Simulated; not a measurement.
# Stretching the Ti chain started as a zigzag

Does stretching change the magnetism or the channel count of the Ti chain started as a zigzag?

Main program and level: unnamed code; DFT PBE, plane waves, PAW; relaxation of a chain's period, in the first sound run; inputs show where later runs differ.

## Step 1: The structure

The cell holds 2 atoms: 2 Ti. Cell: a = 9.000 Å, b = 7.500 Å, c = 5.368 Å, α = 90.0°, β = 90.0°, γ = 90.0°. Vacuum lies along a and b. The structure's axis is c.

Coordinates:

```cif
data_structure
_symmetry_space_group_name_H-M 'P 1'
_symmetry_Int_Tables_number 1
_cell_length_a 9.0000
_cell_length_b 7.5000
_cell_length_c 5.3683
_cell_angle_alpha 90.000
_cell_angle_beta 90.000
_cell_angle_gamma 90.000
_cell_volume 362.36
loop_
_atom_site_label
_atom_site_type_symbol
_atom_site_fract_x
_atom_site_fract_y
_atom_site_fract_z
_atom_site_occupancy
Ti1 Ti 0.42071 0.50000 0.00000 1
Ti2 Ti 0.57929 0.50000 0.50000 1
```

## Step 2: Relaxation of atoms and period

Band widths follow the bond lengths, so the chain is relaxed first. The atoms and the third cell vector are free; the box across stays fixed as vacuum. Moments are seeded so that a magnetic state can form if it lies lower. A Fermi-Dirac smearing is set since the result may be a metal. The pressure printed is a third of the stress's trace over the whole box, vacuum included; only the stress along the axis is relaxed.

The input, input.yaml:

```yaml
crystal:
  lattice:
    - [9.0, 0.0, 0.0]
    - [0.0, 7.5, 0.0]
    - [0.0, 0.0, 5.3683213646]
  atoms:
    - { symbol: Ti, position: [0.420711469, 0.5, 0.0], spin: 2.0 }
    - { symbol: Ti, position: [0.579288531, 0.5, 0.5], spin: 2.0 }
magnetization:
  spin_polarized: true
kpoints:
  mp_grid: { grid: [1, 1, 15] }
scf:
  occupations: { method: fermi_dirac, width: 0.05 }
hamiltonian:
  xc: pbe
relax:
  cell: { fix: [a, b, alpha, beta, gamma] }
  max_steps: 60
```

Run with:

```console
> dft run input.yaml --threads 4 --pin off --max-ram 8192MiB --backend cpu --events-out ev --progress --plain --runs-dir out
```

Numbers of over 12 decimals in the logs are rounded to 6 here.

What it wrote:

```text
Engine: dft, aarch64-unknown-linux-gnu
Pseudopotentials: kind: paw
Pseudopotential: Ti, paw, valence charge 12, recommended cutoff 420 eV (normal), Ti.paw
Functional definition: PBE
  parameter kappa = 0.804
  parameter beta = 0.066725
  exchange = pbe_x(kappa = kappa, mu = beta*pi^2/3)
  correlation = pbe_c(beta = beta)
Crystal: 2 atoms, lattice volume = 362.362 Å³
Basis set: ecut = 420 eV, 7107 PW (Γ), exchange–correlation on 128×108×72 points (8 copies of the dense FFT grid, shifted against one another)
Bands: 18, of which v1, the nominal top of the filled ones, is band 12 counted from 1 (11 counted from 0)
Symmetry: 8 space group operations
Space group: Pmma (ITA 51), of the structure as read, at distance tolerance 7.1e-5 Å
Magnetic group: BNS 51.289 (UNI 387), of the structure as read, at distance tolerance 7.1e-5 Å
k-points: 8 of 15
Non-local potential: Ti, projectors of the file, l = 0: 3, l = 1: 2, l = 2: 3, l = 3: 1
PAW form: soft (Blöchl's): semilocal exchange-correlation on the pseudo side does not see the compensation charge
PAW one-centre angular grid: Ti, 590 points (default); XC on 64 Gauss nodes
Initial density: superposition of atomic densities (neutral atoms: chi_scale 0, normalization atom)
Starting moments: Σ|m| = 4 μB on 2 of 2 sites
Initial wavefunctions: pseudopotential atomic-orbital guess
Functional: x = pbe(κ = 0.804, μ = 0.219515), c = pbe(β = 0.066725)
SCF iter   1: F=—  HF=-4991.110848 eV  |F-HF|=—  |Δ(HF+E_count)|=         —  Δρ=1.46e-2 (↑1.46e-2 ↓6.58e-3)  dr2=3.54e0  dr2_m=9.94e-2  M=4.891 μB ∫|m|=4.891 μB  β_m=0.30  ethr=3.10e-3  ⟨swp⟩=6.1  Hψ=1444  notcnv=0
Mixer restart at iter 1: flushing history
preconditioner: auto → LDOS  [metal: Δε(μ)=0.040 eV  Ē_g=1.677 eV  σ=0.050 eV  W_gap=0.20  n_scr=34 (ndim 8)  ℏωp=5.5 eV  f_vac=0.575  D(μ)=6.45/eV (n_scr^D=34)]
spin=Collinear: LDOS preconditioning applied to the charge; magnetization (m = ρ↑ − ρ↓) channel mixes plain (no charge-response kernel on spin).
SCF iter   2: F=—  HF=-4991.359957 eV  |F-HF|=—  |Δ(HF+E_count)|=   2.49e-1  Δρ=8.74e-3 (↑8.74e-3 ↓3.64e-3)  dr2=1.29e0  dr2_m=5.11e-2  M=5.121 μB ∫|m|=5.121 μB  β_m=0.51  ethr=3.10e-3  ⟨swp⟩=2.8  Hψ=591  notcnv=0
SCF iter   3: F=—  HF=-4991.666316 eV  |F-HF|=—  |Δ(HF+E_count)|=   3.06e-1  Δρ=2.60e-3 (↑2.60e-3 ↓2.19e-3)  dr2=2.92e-2  dr2_m=1.03e-2  M=5.599 μB ∫|m|=5.599 μB  β_m=0.65  ethr=3.10e-3  ⟨swp⟩=6.2  Hψ=2388  notcnv=0
automatic band count: the SCF goes on with 22 bands, as 18 were too few: the levels above may hold too much charge
SCF iter   4: F=—  HF=-4991.781175 eV  |F-HF|=—  |Δ(HF+E_count)|=         —  Δρ=1.17e-3 (↑1.17e-3 ↓1.03e-3)  dr2=9.64e-3  dr2_m=2.94e-3  M=5.770 μB ∫|m|=5.770 μB  β_m=0.65  ethr=1.21e-4  ⟨swp⟩=2.5  Hψ=753  notcnv=0  defer=15
SCF iter   5: F=—  HF=-4991.793968 eV  |F-HF|=—  |Δ(HF+E_count)|=   1.28e-2  Δρ=6.25e-4 (↑6.25e-4 ↓4.67e-4)  dr2=1.18e-3  dr2_m=8.52e-4  M=5.856 μB ∫|m|=5.856 μB  β_m=0.83  ethr=4.02e-5  ⟨swp⟩=2.0  Hψ=561  notcnv=0  defer=15
SCF iter   6: F=—  HF=-4991.796730 eV  |F-HF|=—  |Δ(HF+E_count)|=   2.76e-3  Δρ=2.98e-4 (↑2.98e-4 ↓1.33e-4)  dr2=2.00e-4  dr2_m=7.84e-5  M=5.905 μB ∫|m|=5.905 μB  β_m=0.83  ethr=4.91e-6  ⟨swp⟩=2.9  Hψ=665  notcnv=0  defer=15
SCF iter   7: F=—  HF=-4991.797018 eV  |F-HF|=—  |Δ(HF+E_count)|=   2.88e-4  Δρ=3.33e-4 (↑3.33e-4 ↓6.56e-5)  dr2=1.23e-4  dr2_m=9.97e-5  M=5.905 μB ∫|m|=5.905 μB  β_m=0.91  ethr=8.32e-7  ⟨swp⟩=2.0  Hψ=542  notcnv=0  defer=15
SCF iter   8: F=—  HF=-4991.797424 eV  |F-HF|=—  |Δ(HF+E_count)|=   4.07e-4  Δρ=4.28e-4 (↑4.28e-4 ↓3.07e-5)  dr2=1.72e-4  dr2_m=1.60e-4  M=5.904 μB ∫|m|=5.904 μB  β_m=0.56  ethr=5.13e-7  ⟨swp⟩=2.0  Hψ=518  notcnv=0  defer=15
SCF iter   9: F=-4991.798755 eV  HF=-4991.798369 eV  |F-HF|=3.86e-4  |Δ(HF+E_count)|=   9.45e-4  Δρ=5.98e-4 (↑5.98e-4 ↓2.41e-5)  dr2=3.16e-4  dr2_m=3.13e-4  M=5.909 μB ∫|m|=5.909 μB  β_m=0.37  ethr=5.13e-7  ⟨swp⟩=2.0  Hψ=558  notcnv=0  defer=15
SCF iter  10: F=-4991.800113 eV  HF=-4991.799531 eV  |F-HF|=5.82e-4  |Δ(HF+E_count)|=   1.16e-3  Δρ=7.17e-4 (↑7.17e-4 ↓2.66e-5)  dr2=4.52e-4  dr2_m=4.49e-4  M=5.910 μB ∫|m|=5.910 μB  β_m=0.59  ethr=5.13e-7  ⟨swp⟩=2.0  Hψ=559  notcnv=0  defer=15
SCF iter  11: F=-4991.803329 eV  HF=-4991.802450 eV  |F-HF|=8.79e-4  |Δ(HF+E_count)|=   2.92e-3  Δρ=8.95e-4 (↑8.95e-4 ↓3.21e-5)  dr2=7.06e-4  dr2_m=7.00e-4  M=5.912 μB ∫|m|=5.912 μB  β_m=0.99  ethr=5.13e-7  ⟨swp⟩=2.0  Hψ=567  notcnv=0  defer=15
SCF iter  12: F=-4991.808273 eV  HF=-4991.807313 eV  |F-HF|=9.59e-4  |Δ(HF+E_count)|=   4.86e-3  Δρ=9.16e-4 (↑9.16e-4 ↓3.71e-5)  dr2=7.69e-4  dr2_m=7.40e-4  M=5.908 μB ∫|m|=5.908 μB  β_m=0.99  ethr=5.13e-7  ⟨swp⟩=2.7  Hψ=684  notcnv=0  defer=15
SCF iter  13: F=-4991.801280 eV  HF=-4991.800563 eV  |F-HF|=7.17e-4  |Δ(HF+E_count)|=   6.75e-3  Δρ=8.10e-4 (↑8.10e-4 ↓2.31e-5)  dr2=6.20e-4  dr2_m=5.62e-4  M=5.907 μB ∫|m|=5.907 μB  β_m=0.99  ethr=5.13e-7  ⟨swp⟩=3.4  Hψ=854  notcnv=0  defer=15  recentre
SCF iter  14: F=-4991.813394 eV  HF=-4991.813055 eV  |F-HF|=3.40e-4  |Δ(HF+E_count)|=   1.25e-2  Δρ=5.18e-4 (↑5.18e-4 ↓4.94e-5)  dr2=4.61e-4  dr2_m=2.47e-4  M=5.898 μB ∫|m|=5.898 μB  β_m=1.00  ethr=5.13e-7  ⟨swp⟩=3.0  Hψ=914  notcnv=0  defer=15
SCF iter  15: F=-4991.813190 eV  HF=-4991.812832 eV  |F-HF|=3.58e-4  |Δ(HF+E_count)|=   2.23e-4  Δρ=5.78e-4 (↑5.78e-4 ↓1.79e-5)  dr2=3.03e-4  dr2_m=2.88e-4  M=5.894 μB ∫|m|=5.894 μB  β_m=1.00  ethr=5.13e-7  ⟨swp⟩=2.0  Hψ=563  notcnv=0  defer=15
SCF iter  16: F=-4991.813469 eV  HF=-4991.813152 eV  |F-HF|=3.17e-4  |Δ(HF+E_count)|=   3.20e-4  Δρ=5.50e-4 (↑5.50e-4 ↓1.30e-5)  dr2=2.95e-4  dr2_m=2.53e-4  M=5.887 μB ∫|m|=5.887 μB  β_m=0.21  ethr=5.13e-7  ⟨swp⟩=2.0  Hψ=523  notcnv=0  defer=15
SCF iter  17: F=-4991.814327 eV  HF=-4991.814311 eV  |F-HF|=1.58e-5  |Δ(HF+E_count)|=   1.16e-3  Δρ=1.44e-4 (↑1.44e-4 ↓7.46e-6)  dr2=5.82e-5  dr2_m=1.67e-5  M=5.879 μB ∫|m|=5.879 μB  β_m=0.90  ethr=5.13e-7  ⟨swp⟩=2.0  Hψ=565  notcnv=0  defer=15
SCF iter  18: F=-4991.813707 eV  HF=-4991.813308 eV  |F-HF|=3.99e-4  |Δ(HF+E_count)|=   1.00e-3  Δρ=6.28e-4 (↑6.28e-4 ↓1.07e-5)  dr2=3.35e-4  dr2_m=3.28e-4  M=5.873 μB ∫|m|=5.873 μB  β_m=0.90  ethr=2.42e-7  ⟨swp⟩=3.2  Hψ=722  notcnv=0  defer=15  recentre
SCF iter  19: F=-4991.814322 eV  HF=-4991.814306 eV  |F-HF|=1.60e-5  |Δ(HF+E_count)|=   9.98e-4  Δρ=1.18e-4 (↑1.18e-4 ↓5.34e-6)  dr2=1.28e-5  dr2_m=1.15e-5  M=5.882 μB ∫|m|=5.882 μB  β_m=0.81  ethr=2.42e-7  ⟨swp⟩=3.5  Hψ=772  notcnv=0  defer=15
[...]
relax step  11: F+E_penalty+E_count = -4994.32447095 eV  Δ(F+E_penalty+E_count) = -2.588e-1 eV  max|allowed force component| = 1.341e0 eV/Å  Δτ_max = 0.1482 Å  P = -1.518 GPa  Ω = 188.344 Å³  energy of the carried Pulay correction = +3.338e-3 eV  fix = [a, b, alpha, beta, gamma]  reactions: a -1.957, b -0.169 GPa  (15 SCF iters, dr2 threshold 2.00e-7 eV, accepted)
relax step  12: F+E_penalty+E_count = -4994.49847727 eV  Δ(F+E_penalty+E_count) = -1.740e-1 eV  max|allowed force component| = 4.070e-1 eV/Å  Δτ_max = 0.0764 Å  P = +0.736 GPa  Ω = 170.711 Å³  energy of the carried Pulay correction = +3.795e-3 eV  fix = [a, b, alpha, beta, gamma]  reactions: a +1.209, b -0.255 GPa  (13 SCF iters, dr2 threshold 2.00e-7 eV, accepted)
relax step  13: F+E_penalty+E_count = -4994.51790679 eV  Δ(F+E_penalty+E_count) = -1.943e-2 eV  max|allowed force component| = 1.912e-1 eV/Å  Δτ_max = 0.0017 Å  P = +0.164 GPa  Ω = 176.339 Å³  energy of the carried Pulay correction = +3.646e-3 eV  fix = [a, b, alpha, beta, gamma]  reactions: a +0.789, b -0.226 GPa  (12 SCF iters, dr2 threshold 2.00e-7 eV, accepted)
relax step  14: F+E_penalty+E_count = -4994.51970463 eV  Δ(F+E_penalty+E_count) = -1.798e-3 eV  max|allowed force component| = 9.988e-2 eV/Å  Δτ_max = 0.0156 Å  P = +0.002 GPa  Ω = 175.305 Å³  energy of the carried Pulay correction = +3.673e-3 eV  fix = [a, b, alpha, beta, gamma]  reactions: a +0.286, b -0.230 GPa  (10 SCF iters, dr2 threshold 2.00e-7 eV, accepted)
relax step  15: F+E_penalty+E_count = -4994.52019683 eV  Δ(F+E_penalty+E_count) = -4.922e-4 eV  max|allowed force component| = 6.971e-3 eV/Å  Δτ_max = 0.0054 Å  P = +0.078 GPa  Ω = 175.373 Å³  energy of the carried Pulay correction = +3.671e-3 eV  fix = [a, b, alpha, beta, gamma]  reactions: a +0.475, b -0.230 GPa  (9 SCF iters, dr2 threshold 2.00e-7 eV, accepted)
Basis set: ecut = 420 eV, 3443 PW (Γ), exchange–correlation on 128×108×36 points (8 copies of the dense FFT grid, shifted against one another)
Initial wavefunctions: pseudopotential atomic-orbital guess (no wavefunctions were taken with the density)
iter 1 solved again at ethr=7.80e-7 eV; its pass at ethr=3.10e-3 eV (dr2=1.87e-4 eV) is discarded
SCF iter   1: F=—  HF=-4994.518332 eV  |F-HF|=—  |Δ(HF+E_count)|=         —  Δρ=7.06e-5 (↑6.92e-5 ↓7.06e-5)  dr2=1.50e-5  dr2_m=1.08e-8  M=0.320 μB ∫|m|=0.354 μB  β_m=0.65  ethr=7.80e-7  ⟨swp⟩=3.0  Hψ=2521  notcnv=0
preconditioner: auto → LDOS  [metal: Δε(μ)=0.050 eV  Ē_g=3.362 eV  σ=0.050 eV  W_gap=0.24  n_scr=10 (ndim 8)  ℏωp=7.9 eV  f_vac=0.576  D(μ)=2.97/eV (n_scr^D=16)]
spin=Collinear: LDOS preconditioning applied to the charge; magnetization (m = ρ↑ − ρ↓) channel mixes plain (no charge-response kernel on spin).
SCF iter   2: F=—  HF=-4994.518344 eV  |F-HF|=—  |Δ(HF+E_count)|=   1.18e-5  Δρ=2.86e-5 (↑2.86e-5 ↓2.81e-5)  dr2=3.54e-6  dr2_m=1.91e-9  M=0.320 μB ∫|m|=0.354 μB  β_m=0.59  ethr=6.25e-8  ⟨swp⟩=2.2  Hψ=493  notcnv=0
SCF iter   3: F=—  HF=-4994.518346 eV  |F-HF|=—  |Δ(HF+E_count)|=   2.28e-6  Δρ=7.30e-6 (↑7.30e-6 ↓6.21e-6)  dr2=5.72e-7  dr2_m=2.02e-9  M=0.320 μB ∫|m|=0.354 μB  β_m=0.58  ethr=1.48e-8  ⟨swp⟩=2.1  Hψ=384  notcnv=0
SCF iter   4: F=—  HF=-4994.518347 eV  |F-HF|=—  |Δ(HF+E_count)|=   2.89e-7  Δρ=3.68e-6 (↑3.68e-6 ↓2.96e-6)  dr2=1.20e-7  dr2_m=1.19e-9  M=0.320 μB ∫|m|=0.354 μB  β_m=0.77  ethr=2.38e-9  ⟨swp⟩=1.7  Hψ=414  notcnv=0
SCF iter   5: F=—  HF=-4994.518347 eV  |F-HF|=—  |Δ(HF+E_count)|=   7.21e-8  Δρ=1.24e-6 (↑1.24e-6 ↓1.07e-6)  dr2=1.86e-8  dr2_m=5.15e-11  M=0.320 μB ∫|m|=0.354 μB  β_m=0.72  ethr=4.99e-10  ⟨swp⟩=2.2  Hψ=431  notcnv=0
SCF iter   6: F=—  HF=-4994.518347 eV  |F-HF|=—  |Δ(HF+E_count)|=   2.36e-9  Δρ=5.33e-7 (↑5.33e-7 ↓4.75e-7)  dr2=1.48e-9  dr2_m=1.24e-11  M=0.320 μB ∫|m|=0.354 μB  β_m=0.75  ethr=7.74e-11  ⟨swp⟩=2.1  Hψ=434  notcnv=0
SCF iter   7: F=—  HF=-4994.518347 eV  |F-HF|=—  |Δ(HF+E_count)|=   9.86e-8  Δρ=1.02e-7 (↑1.02e-7 ↓9.26e-8)  dr2=6.14e-11  dr2_m=2.66e-12  M=0.320 μB ∫|m|=0.354 μB  β_m=0.78  ethr=6.18e-12  ⟨swp⟩=2.2  Hψ=464  notcnv=0
SCF iter   8: F=-4994.518347 eV  HF=-4994.518347 eV  |F-HF|=8.19e-12  |Δ(HF+E_count)|=  1.36e-10  Δρ=3.90e-8 (↑3.85e-8 ↓3.90e-8)  dr2=8.08e-12  dr2_m=9.94e-13  M=0.320 μB ∫|m|=0.354 μB  ethr=1.00e-12  ⟨swp⟩=4.1  Hψ=1303  notcnv=0
the starting moments were not kept: the SCF closed with an absolute magnetisation of 3.5e-1 μB, where they sum to 4 μB in size (2 sites). That is at most 0.1 of that sum.
SCF 16 converged in 8 iterations: F = -4994.518347 eV  dr2 = 8.08e-12
relax step  16: F+E_penalty+E_count = -4994.51834670 eV  Δ(F+E_penalty+E_count) = +1.850e-3 eV  max|allowed force component| = 8.473e-3 eV/Å  Δτ_max = 0.0000 Å  P = +0.080 GPa  Ω = 175.373 Å³  fix = [a, b, alpha, beta, gamma]  reactions: a +0.479, b -0.229 GPa  stress off target by 9.98e-3 GPa on what of the cell is left free  SCF on the basis re-selected at this cell (its energy is not comparable with the rows above)  (8 SCF iters)
basis re-selected at this cell: Δ(F+E_penalty+E_count) = +1.850e-3 eV, ΔP = +0.002 GPa vs the last step (what re-selecting the basis moved, of the pressure what is left beyond the Pulay correction that the steps carried, after the strain that the cell walked since its last selection, with what the two solves' SCF thresholds leave and, on support functions, any second-order correction that the steps lacked; it is no measure of the basis error at this ecutwfc). The dense FFT grid was sized anew with the basis: this SCF ran on 64×54×18 points, the steps before it on 64×54×36, so part of this shift can come from that change (see relax.cell in the input reference). [rest of the remark cut]
SCF converged after 8 iterations
Magnetization: 0.3201 μB (12.1600 up, 11.8400 down)
Absolute magnetization: 0.3545 μB (∫|ρ↑−ρ↓|, with the PAW one-centre terms)
Spin contamination: 0.0175 ħ² per cell (⟨S²⟩ above its minimum at these occupations)
Per-site moments (μB) at R_I (Å): [(0.042696, 1.000480), (0.042696, 1.000480)]
Free energy (F): -4994.518347 eV
Harris-Foulkes:  -4994.518347 eV  (|F-HF|=8.19e-12)
Internal energy: -4994.493249 eV  (E = F + TS)
E sigma→0 (E₀):  -4994.505798 eV
Entropy (-TS):   -0.025098 eV (-12.549 meV/atom)
Fermi energy:    0.021039 eV
--- Per-component energies (eV) ---
  E_band       = -624.989429
  E_kinetic    = 548.571716
  E_local      = -5606.360866  (includes V_loc(G=0)·N_el)
  E_nonlocal   = 23.443352
  E_hartree    = 2498.639668
  E_xc         = -191.730602
  E_vxc        = -239.480722  (∫ρ·V_xc dr)
  E_paw        = -2099.224330  (= ΣΔE_a)
  E_vpaw       = -348.442355  (= ΣTr[D̂ρ^β])
  E_aug_tail   = 0.000245  (compensation charges beyond the density's cutoff)
  E_ewald      = -167.832433
  E_smearing   = -0.025098  (= −TS)
  E_closure    = 0.000000  (closes the sum)
  Σ components = -4994.518347   (vs F -4994.518347, Δ=0.00e0)
--- Forces (eV/Å), atoms counted from 1 ---
  atom   1  Ti    -0.00847343     0.00000000     0.00000000
  atom   2  Ti     0.00847343     0.00000000     0.00000000
  max |Σ_I F_I| component: 1.73e-18 eV/Å
--- Stress (GPa, compression-positive) ---
        0.479323       0.000000       0.000000
        0.000000      -0.229487       0.000000
        0.000000       0.000000      -0.009984
  P = ⅓ Tr σ = 0.0800 GPa (0.800 kbar)
--- Relaxed structure (15 steps of the walk, 15 accepted, 1 SCFs on fresh bases) ---
  F+E_penalty+E_count = -4994.51834670 eV   max|allowed force component| = 8.473e-3 eV/Å   (the final SCF, on the basis selected at the relaxed cell)
  cell:  # Å, volume = 175.3730 Å³
    - [9.0, 0.0, 0.0]
    - [0.0, 7.5, 0.0]
    - [0.0, 0.0, 2.598119]
  atoms:
    - { symbol: Ti, position: [0.386212, 0.5, 0.0] }
    - { symbol: Ti, position: [0.613788, 0.5, 0.5] }
```

It took 54 s on 4 threads of Arm Neoverse V1, shared host; peak memory 0.67 GiB; 3.4 min of CPU time.

The steps of the relaxation:

| step | energy less that of the first step (eV) | largest force component (eV/Å) | pressure (GPa) | volume (Å³) |
| --- | --- | --- | --- | --- |
| 1 | 0.0000 | 0.7004 | -1.02 | 362.36 |
| 2 | -0.2653 | 0.1184 | -0.76 | 348.35 |
| 3 | -0.4404 | 0.3965 | -0.49 | 330.66 |
| 4 | -0.6390 | 0.1977 | -0.52 | 312.94 |
| 5 | -0.8396 | 0.1757 | -0.96 | 294.82 |
| 6 | -1.1498 | 0.2182 | -1.16 | 277.15 |
| 7 | -1.4338 | 0.2009 | -0.80 | 259.47 |
| 8 | -1.6713 | 0.1706 | -0.69 | 241.81 |
| 9 | -1.8524 | 0.0997 | -0.54 | 224.18 |
| 10 | -2.2513 | 1.0152 | -0.72 | 206.06 |
| 11 | -2.5101 | 1.3408 | -1.52 | 188.34 |
| 12 | -2.6841 | 0.4070 | 0.74 | 170.71 |
| 13 | -2.7035 | 0.1912 | 0.16 | 176.34 |
| 14 | -2.7053 | 0.0999 | 0.00 | 175.30 |
| 15 | -2.7058 | 0.0070 | 0.08 | 175.37 |
| 16* | -2.7040 | 0.0085 | 0.08 | 175.37 |

Relaxation steps marked * repeat the geometry before them on a plane-wave basis chosen anew for their cell, so energy and pressure can jump there.

Forces are held to the 8 operations that the run works with; a distortion that breaks them can't arise in this run.

| cell as run | before | after | change |
| --- | --- | --- | --- |
| c (Å) | 5.368 | 2.598 | -51.6 % |

The atoms that moved most (Å, along periodic axes as changes of fractional coordinates times the final cell, across vacuum about the mean position):

| atom | dx | dy | dz | length |
| --- | --- | --- | --- | --- |
| Ti1 | -0.310 | 0.000 | 0.000 | 0.310 |
| Ti2 | 0.310 | 0.000 | 0.000 | 0.310 |

The relaxed structure:

```xyz
2
Lattice="9.0000 0.0000 0.0000 0.0000 7.5000 0.0000 0.0000 0.0000 2.5981" Properties=species:S:1:pos:R:3
Ti    3.4759    3.7500    0.0000
Ti    5.5241    3.7500    1.2991
```

Numbers from this step:

```yaml
energy_at_zero_smearing: -4994.5058 eV
total_moment: 0.3201 μB
absolute_moment: 0.3545 μB
cell_length_along_the_wire: 2.598 Å
```

The cell's length comes to 2.598 Å with an absolute moment of 0.35 μB a cell. That is -52 % against the start, more than a small adjustment.

(Continued in part 2 of 4.)

[Logs are printed without paths, hosts, clocks, repeated set-up lines and the standing remarks that a program may print on its own settings, such as how far it seeks lower states.]

[Hosts, paths, dates, database ids (printed as entryN), source tags and the programs' standing remarks are cut or masked in the printed files.]
